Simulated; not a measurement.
**Honeycomb BeS monolayer in a perpendicular field**

Aim: how the honeycomb BeS monolayer screens a field along its normal, and what the field does to its bands. A positive field points along +c.

Calculated with an electronic-structure code; plane-wave DFT, PBE-D3(BJ), built-in PAW.

**1. The structure**

The cell holds 2 atoms: 1 S and 1 Be. Its edges and angles: a = 3.460 Å, b = 3.460 Å, c = 31.000 Å, α = 90.0°, β = 90.0°, γ = 120.0°. Vacuum lies along c.

**2. Relaxation**

The starting cell is a guess, so the in-plane lattice and the atoms are relaxed first, with the slab cut off from its images along the normal.

input.yaml

```yaml
crystal:
  lattice:
    - [3.46, 0.0, 0.0]
    - [-1.73, 2.9964478971, 0.0]
    - [0.0, 0.0, 31.0]
  atoms:
    - { symbol: S, position: [0.6666666667, 0.3333333333, 0.5] }
    - { symbol: Be, position: [0.3333333333, 0.6666666667, 0.5] }
  periodic: [true, true, false]
kpoints:
  mp_grid: { grid: [12, 12, 1] }
hamiltonian:
  xc: pbe
  dispersion: d3bj
scf:
  occupations: { method: fermi_dirac, width: 0.05 }
  convergence: { dr2_threshold: 1.0e-09 }
relax:
  f_tol: 0.004
  max_steps: 90
  cell: {}
output:
  write_potential: true
  write_density: true
  volumetric_format: npy
```

Launch:

```sh
> dft run input.yaml --threads 2 --pin off --max-ram 3072MiB --backend cpu --events-out ev --progress --plain --runs-dir out
```

Numbers of over 12 decimals in the logs are rounded to 6 here.

Log:

```text
Warning: relax.cell: scf.convergence.dr2_threshold = 1e-9 eV is looser than the 2e-10 eV advised for a relaxation that steers and ends on the stress (1e-10 eV for each atom of the cell: 2). What an SCF threshold leaves in a stress goes as its square root, and in the free energy as the threshold itself, and one threshold admits the most on a small cell: [figures from the program's tests cut] Set scf.convergence.dr2_threshold to 2e-10 eV or tighter. The threshold is an SCF's pass mark: one that does not reach it within its budget of iterations ends unconverged, or closes short of it on a stop that the run arms, and scf.convergence.dr2_threshold's page says what that costs each kind of run
Engine: dft, x86_64-unknown-linux-gnu
Pseudopotentials: kind: paw
Pseudopotential: S, paw, valence charge 6, recommended cutoff 420 eV (normal), S.paw
Pseudopotential: Be, paw, valence charge 2, recommended cutoff 420 eV (normal), Be.paw
Functional definition: PBE
  parameter kappa = 0.804
  parameter beta = 0.066725
  exchange = pbe_x(kappa = kappa, mu = beta*pi^2/3)
  correlation = pbe_c(beta = beta)
Crystal: 2 atoms, lattice volume = 321.399 Å³
Basis set: ecut = 420 eV, 6217 PW (Γ), exchange–correlation on 48×48×432 points (8 copies of the dense FFT grid, shifted against one another)
Bands: 8, of which v1, the nominal top of the filled ones, is band 4 counted from 1 (3 counted from 0)
Symmetry: 12 space group operations
Space group: P-6m2 (ITA 187), of the structure as read, at distance tolerance 6.8e-5 Å
k-points: 19 of 144 (time reversal used)
Non-local potential: S, projectors of the file, l = 0: 2, l = 1: 2, l = 2: 2
Non-local potential: Be, projectors of the file, l = 0: 2, l = 1: 2, l = 2: 1
PAW form: soft (Blöchl's): semilocal exchange-correlation on the pseudo side does not see the compensation charge
PAW one-centre angular grid: S, 110 points (default); XC on 64 Gauss nodes
PAW one-centre angular grid: Be, 110 points (default); XC on 64 Gauss nodes
Initial density: superposition of atomic densities (neutral atoms: chi_scale 0, normalization atom), corrected by the library's trained network
Initial wavefunctions: pseudopotential atomic-orbital guess
Functional: x = pbe(κ = 0.804, μ = 0.219515), c = pbe(β = 0.066725)
SCF iter   1: F=—  HF=-996.802954 eV  |F-HF|=—  |Δ(HF+E_count)|=         —  Δρ=6.75e-4  dr2=6.94e-3  ethr=1.77e-3  ⟨swp⟩=12.6  Hψ=2107  notcnv=0
preconditioner: auto → none  [insulator: Δε(μ)=4.431 eV  Ē_g=11.201 eV  σ=0.050 eV  W_gap=1.00  n_scr=14 (ndim 8)  ℏωp=5.9 eV  f_vac=0.839  D(μ)=0.00/eV (n_scr^D=0)  ε∞_Penn≈1.3]
SCF iter   2: F=—  HF=-996.799765 eV  |F-HF|=—  |Δ(HF+E_count)|=   3.19e-3  Δρ=3.29e-4  dr2=8.40e-4  ethr=8.68e-5  ⟨swp⟩=3.5  Hψ=483  notcnv=0
SCF iter   3: F=—  HF=-996.799388 eV  |F-HF|=—  |Δ(HF+E_count)|=   3.76e-4  Δρ=7.41e-5  dr2=4.08e-5  ethr=1.05e-5  ⟨swp⟩=2.8  Hψ=291  notcnv=0
SCF iter   4: F=—  HF=-996.799416 eV  |F-HF|=—  |Δ(HF+E_count)|=   2.81e-5  Δρ=1.80e-5  dr2=9.70e-7  ethr=5.10e-7  ⟨swp⟩=2.5  Hψ=307  notcnv=0
SCF iter   5: F=—  HF=-996.799439 eV  |F-HF|=—  |Δ(HF+E_count)|=   2.27e-5  Δρ=7.75e-6  dr2=2.86e-7  ethr=1.21e-8  ⟨swp⟩=3.3  Hψ=354  notcnv=0
SCF iter   6: F=—  HF=-996.799439 eV  |F-HF|=—  |Δ(HF+E_count)|=   9.67e-8  Δρ=1.64e-6  dr2=1.24e-8  ethr=3.58e-9  ⟨swp⟩=2.4  Hψ=283  notcnv=0
SCF iter   7: F=-996.799439 eV  HF=-996.799439 eV  |F-HF|=1.69e-9  |Δ(HF+E_count)|=   2.03e-8  Δρ=2.99e-7  dr2=3.09e-10  ethr=1.25e-11  ⟨swp⟩=10.6  Hψ=946  notcnv=0
SCF 1 converged in 7 iterations: F = -996.799439 eV  dr2 = 3.09e-10
  greatest PAW one-centre occupation: 0.847 electrons in one spin orbital (limit 2), on the S atom at site 0 (counted from 0), in its partial waves of l = 0
relax step   1: F+E_penalty+E_count = -996.79943897 eV  Δ(F+E_penalty+E_count) = +0.000e0 eV  max|allowed force component| = 7.401e-17 eV/Å  Δτ_max = 0.0000 Å  P = -0.601 N/m  Ω = 321.399 Å³  fix = [c, alpha, beta]  reactions: c -0.000 N/m  (7 SCF iters, accepted)
Crystal: 2 atoms, lattice volume = 319.930 Å³
Basis set: ecut = 420 eV, 6187 PW (Γ), exchange–correlation on 48×48×432 points (8 copies of the dense FFT grid, shifted against one another)
Initial density: handed on by an earlier stage of this run
Initial wavefunctions: those handed on with the density
iter 1 solved again at ethr=1.45e-6 eV; its pass at ethr=3.10e-3 eV (dr2=1.16e-4 eV) is discarded
SCF iter   1: F=—  HF=-996.800921 eV  |F-HF|=—  |Δ(HF+E_count)|=         —  Δρ=1.59e-4  dr2=1.25e-4  ethr=1.45e-6  ⟨swp⟩=3.7  Hψ=1843  notcnv=0
preconditioner: auto → none  [insulator: Δε(μ)=4.473 eV  Ē_g=11.374 eV  σ=0.050 eV  W_gap=1.00  n_scr=14 (ndim 8)  ℏωp=5.9 eV  f_vac=0.834  D(μ)=0.00/eV (n_scr^D=0)  ε∞_Penn≈1.3]
SCF iter   2: F=—  HF=-996.800867 eV  |F-HF|=—  |Δ(HF+E_count)|=   5.39e-5  Δρ=5.21e-5  dr2=1.23e-5  ethr=1.45e-6  ⟨swp⟩=2.0  Hψ=228  notcnv=0
SCF iter   3: F=—  HF=-996.800844 eV  |F-HF|=—  |Δ(HF+E_count)|=   2.33e-5  Δρ=5.55e-6  dr2=7.07e-8  ethr=1.54e-7  ⟨swp⟩=2.8  Hψ=275  notcnv=0
SCF iter   4: F=—  HF=-996.800862 eV  |F-HF|=—  |Δ(HF+E_count)|=   1.89e-5  Δρ=7.75e-7  dr2=3.20e-9  ethr=8.84e-10  ⟨swp⟩=3.0  Hψ=262  notcnv=0
SCF iter   5: F=-996.800862 eV  HF=-996.800862 eV  |F-HF|=7.98e-11  |Δ(HF+E_count)|=  5.27e-10  Δρ=3.06e-7  dr2=2.35e-10  ethr=1.25e-11  ⟨swp⟩=10.4  Hψ=941  notcnv=0
SCF 2 converged in 5 iterations: F = -996.800862 eV  dr2 = 2.35e-10
relax step   2: F+E_penalty+E_count = -996.80086248 eV  Δ(F+E_penalty+E_count) = -1.424e-3 eV  max|allowed force component| = 2.151e-16 eV/Å  Δτ_max = 0.0000 Å  P = -0.354 N/m  Ω = 319.930 Å³  energy of the carried Pulay correction = +8.822e-6 eV  fix = [c, alpha, beta]  reactions: c -0.000 N/m  (5 SCF iters, accepted)
Crystal: 2 atoms, lattice volume = 317.838 Å³
Basis set: ecut = 420 eV, 6175 PW (Γ), exchange–correlation on 48×48×432 points (8 copies of the dense FFT grid, shifted against one another)
iter 1 solved again at ethr=3.01e-6 eV; its pass at ethr=3.10e-3 eV (dr2=2.41e-4 eV) is discarded
SCF iter   1: F=—  HF=-996.801726 eV  |F-HF|=—  |Δ(HF+E_count)|=         —  Δρ=2.31e-4  dr2=2.60e-4  ethr=3.01e-6  ⟨swp⟩=3.6  Hψ=1767  notcnv=0
preconditioner: auto → none  [insulator: Δε(μ)=4.471 eV  Ē_g=11.410 eV  σ=0.050 eV  W_gap=1.00  n_scr=14 (ndim 8)  ℏωp=5.9 eV  f_vac=0.834  D(μ)=0.00/eV (n_scr^D=0)  ε∞_Penn≈1.3]
SCF iter   2: F=—  HF=-996.801618 eV  |F-HF|=—  |Δ(HF+E_count)|=   1.08e-4  Δρ=7.54e-5  dr2=2.55e-5  ethr=3.01e-6  ⟨swp⟩=2.1  Hψ=229  notcnv=0
SCF iter   3: F=—  HF=-996.801592 eV  |F-HF|=—  |Δ(HF+E_count)|=   2.59e-5  Δρ=8.04e-6  dr2=1.49e-7  ethr=3.19e-7  ⟨swp⟩=2.9  Hψ=276  notcnv=0
SCF iter   4: F=—  HF=-996.801609 eV  |F-HF|=—  |Δ(HF+E_count)|=   1.67e-5  Δρ=9.04e-7  dr2=3.55e-9  ethr=1.87e-9  ⟨swp⟩=2.9  Hψ=261  notcnv=0
SCF iter   5: F=-996.801609 eV  HF=-996.801609 eV  |F-HF|=1.34e-10  |Δ(HF+E_count)|=  4.34e-10  Δρ=3.95e-7  dr2=3.65e-10  ethr=1.25e-11  ⟨swp⟩=10.5  Hψ=937  notcnv=0
SCF 3 converged in 5 iterations: F = -996.801609 eV  dr2 = 3.65e-10
  greatest PAW one-centre occupation: 0.848 electrons in one spin orbital (limit 2), on the S atom at site 0 (counted from 0), in its partial waves of l = 0
relax step   3: F+E_penalty+E_count = -996.80160888 eV  Δ(F+E_penalty+E_count) = -7.464e-4 eV  max|allowed force component| = 3.053e-16 eV/Å  Δτ_max = 0.0000 Å  P = +0.008 N/m  Ω = 317.838 Å³  energy of the carried Pulay correction = +2.146e-5 eV  fix = [c, alpha, beta]  reactions: c +0.000 N/m  (5 SCF iters, accepted)
Initial wavefunctions: pseudopotential atomic-orbital guess (no wavefunctions were taken with the density)
iter 1 solved again at ethr=1.01e-5 eV; its pass at ethr=3.10e-3 eV (dr2=8.09e-4 eV) is discarded
SCF iter   1: F=—  HF=-996.801606 eV  |F-HF|=—  |Δ(HF+E_count)|=         —  Δρ=5.04e-6  dr2=4.41e-8  ethr=1.01e-5  ⟨swp⟩=3.4  Hψ=2666  notcnv=0
eigensolver tolerance schedule: the retry pair's looser diagonalisation over-reported the residual by 18339.39 of it (diagonalisation noise at an unbounded share of the residual, at the tolerance the schedule requests for it); recorded, not acted on — ethr = c·dr2/N_el stays at c = 1.0e-1
preconditioner: auto → none  [insulator: Δε(μ)=4.476 eV  Ē_g=11.397 eV  σ=0.050 eV  W_gap=1.00  n_scr=14 (ndim 8)  ℏωp=5.9 eV  f_vac=0.835  D(μ)=0.00/eV (n_scr^D=0)  ε∞_Penn≈1.3]
SCF iter   2: F=—  HF=-996.801589 eV  |F-HF|=—  |Δ(HF+E_count)|=   1.80e-5  Δρ=2.92e-6  dr2=2.29e-8  ethr=5.52e-10  ⟨swp⟩=4.9  Hψ=417  notcnv=0
SCF iter   3: F=—  HF=-996.801589 eV  |F-HF|=—  |Δ(HF+E_count)|=   5.69e-9  Δρ=1.70e-6  dr2=5.77e-9  ethr=2.86e-10  ⟨swp⟩=2.1  Hψ=227  notcnv=0
SCF iter   4: F=—  HF=-996.801589 eV  |F-HF|=—  |Δ(HF+E_count)|=  5.45e-10  Δρ=1.03e-6  dr2=1.92e-9  ethr=7.22e-11  ⟨swp⟩=1.6  Hψ=177  notcnv=0
iter 5 met the thresholds in force, and the SCF goes on: an eigenvalue changes by 1.04 meV, over its tolerance of 1.01 meV (output.eigenvalues, Limitations)
SCF iter   5: F=-996.801589 eV  HF=-996.801589 eV  |F-HF|=5.62e-11  |Δ(HF+E_count)|=  5.81e-11  Δρ=9.52e-8  dr2=1.09e-11  ethr=1.25e-11  ⟨swp⟩=13.3  Hψ=1261  notcnv=0
SCF iter   6: F=-996.801589 eV  HF=-996.801589 eV  |F-HF|=5.80e-12  |Δ(HF+E_count)|=  6.10e-11  Δρ=7.23e-8  dr2=9.54e-12  ethr=1.00e-12  ⟨swp⟩=5.8  Hψ=718  notcnv=0
SCF 4 converged in 6 iterations: F = -996.801589 eV  dr2 = 9.54e-12
relax step   4: F+E_penalty+E_count = -996.80158852 eV  Δ(F+E_penalty+E_count) = +2.036e-5 eV  max|allowed force component| = 3.053e-16 eV/Å  Δτ_max = 0.0000 Å  P = +0.008 N/m  Ω = 317.838 Å³  fix = [c, alpha, beta]  reactions: c +0.000 N/m  stress off target by 8.03e-3 N/m on what of the cell is left free  SCF on the basis re-selected at this cell (its energy is not comparable with the rows above)  (6 SCF iters)
basis re-selected at this cell: Δ(F+E_penalty+E_count) = +2.036e-5 eV, ΔP = -0.000 N/m vs the last step (what re-selecting the basis moved, of the pressure what is left beyond the Pulay correction that the steps carried, after the strain that the cell walked since its last selection, with what the two solves' SCF thresholds leave and, on support functions, any second-order correction that the steps lacked; it is no m [...]
SCF converged after 6 iterations
an eigenvalue changed by more than its tolerance at an iteration that met the thresholds in force, so the SCF went on 1 time: the last check found none over its tolerance
Free energy (F): -996.801589 eV
Harris-Foulkes:  -996.801589 eV  (|F-HF|=5.80e-12)
Internal energy: -996.801589 eV  (E = F + TS)
E sigma→0 (E₀):  -996.801589 eV
Fermi energy:    -4.192987 eV
--- Per-component energies (eV) ---
  E_band       = -86.754131
  E_kinetic    = 127.111964
  E_local      = -4144.334482  (includes V_loc(G=0)·N_el)
  E_nonlocal   = 33.074221
  E_hartree    = 2005.726235
  E_xc         = -116.442942
  E_vxc        = -107.556917  (∫ρ·V_xc dr)
  E_paw        = -660.039692  (= ΣΔE_a)
  E_vpaw       = -6.501345  (= ΣTr[D̂ρ^β])
  E_aug_tail   = 0.000001  (compensation charges beyond the density's cutoff)
  E_ewald      = 1758.348559
  E_disp       = -0.245452  (pairwise vdW)
  E_smearing   = -0.000000  (= −TS)
  E_closure    = 0.000000  (closes the sum)
  Σ components = -996.801589   (vs F -996.801589, Δ=0.00e0)
--- Forces (eV/Å), atoms counted from 1 ---
  atom   1  S     -0.00000000    -0.00000000    -0.00000000
  atom   2  Be    -0.00000000    -0.00000000    -0.00000000
  max |Σ_I F_I| component: 1.02e-15 eV/Å
--- 2D stress c σ (N/m, compression-positive) ---
        0.008031       0.000000      -0.000000
        0.000000       0.008031       0.000000
       -0.000000       0.000000       0.000000
  P = ½ c Tr σ = 0.0080 N/m
--- Band table (eV; the first three rows and the last of 19) ---
  k-point 0: bands = ["-18.6174", "-8.5072", "-6.9665", "-6.9665", "-1.4133 (-1.4133°)", "-0.2581 (-0.2600°)", "0.1628", "0.1684"]
  k-point 1: bands = ["-18.5613", "-8.4239", "-7.3274", "-7.0965", "-1.2540 (-1.2540°)", "-0.1582 (-0.1597°)", "0.0115", "0.3433"]
  k-point 2: bands = ["-18.4005", "-8.1858", "-8.1804", "-7.4143", "-0.9174 (-0.9174°)", "-0.0994 (-0.0995°)", "0.0988", "0.7133"]
  k-point 18: bands = ["-17.4043", "-10.2900", "-10.1214", "-6.4220", "-1.8084", "1.6663", "3.0745", "3.3102"]
  ° read free of the cell's end (the report's vacuum.weakly_bound_levels)
--- Relaxed structure (3 steps of the walk, 3 accepted, 1 SCFs on fresh bases) ---
  F+E_penalty+E_count = -996.80158852 eV   max|allowed force component| = 3.053e-16 eV/Å   (the final SCF, on the basis selected at the relaxed cell)
  cell:  # Å, volume = 317.8382 Å³
    - [3.440780, 0, 0]
    - [-1.720390, 2.979803, 0]
    - [0, 0, 31.0]
  atoms:
    - { symbol: S, position: [0.666667, 0.333333, 0.5] }
    - { symbol: Be, position: [0.333333, 0.666667, 0.5] }
```

Wall time 13 s (2 threads of Intel Xeon at 2.70GHz, shared host); peak memory 0.5 GiB; 25 s of CPU time.

Relaxation path:

```tsv
step	energy less that of the first step (eV)	largest force component (eV/Å)	volume (Å³)
1	0.0000	0.0000	321.40
2	-0.0014	0.0000	319.93
3	-0.0022	0.0000	317.84
4*	-0.0022	0.0000	317.84
```

Relaxation steps marked * repeat the geometry before them on a plane-wave basis chosen anew for their cell, so energy and pressure can jump there.

Forces are held to the 12 operations that the run works with; a distortion that breaks them can't arise in this run.

```tsv
cell as run	before	after	change
a (Å)	3.460	3.441	-0.6 %
b (Å)	3.460	3.441	-0.6 %
```

The relaxed structure:

```xyz
2
Lattice="3.4408 0.0000 0.0000 -1.7204 2.9798 0.0000 0.0000 0.0000 31.0000" Properties=species:S:1:pos:R:3
S     1.7204    0.9933   15.5000
Be    0.0000    1.9865   15.5000
```

Numbers from this step:

```yaml
gap_on_the_k_mesh: 4.476 eV
```

The lattice constant a goes from 3.460 to 3.441 Å.

(Continued in part 2 of 2.)

[Logs are printed without paths, hosts, clocks, repeated set-up lines and the standing remarks that a program may print on its own settings, such as how far it seeks lower states.]

[Hosts, paths, dates, database ids (printed as entryN), source tags and the programs' standing remarks are cut or masked in the printed files.]

[Maps of the electrostatic potential energy from the program leave out the sawtooth potential of an applied field or a dipole correction, so their vacuum need not be flat; planar profiles and work functions include it.]
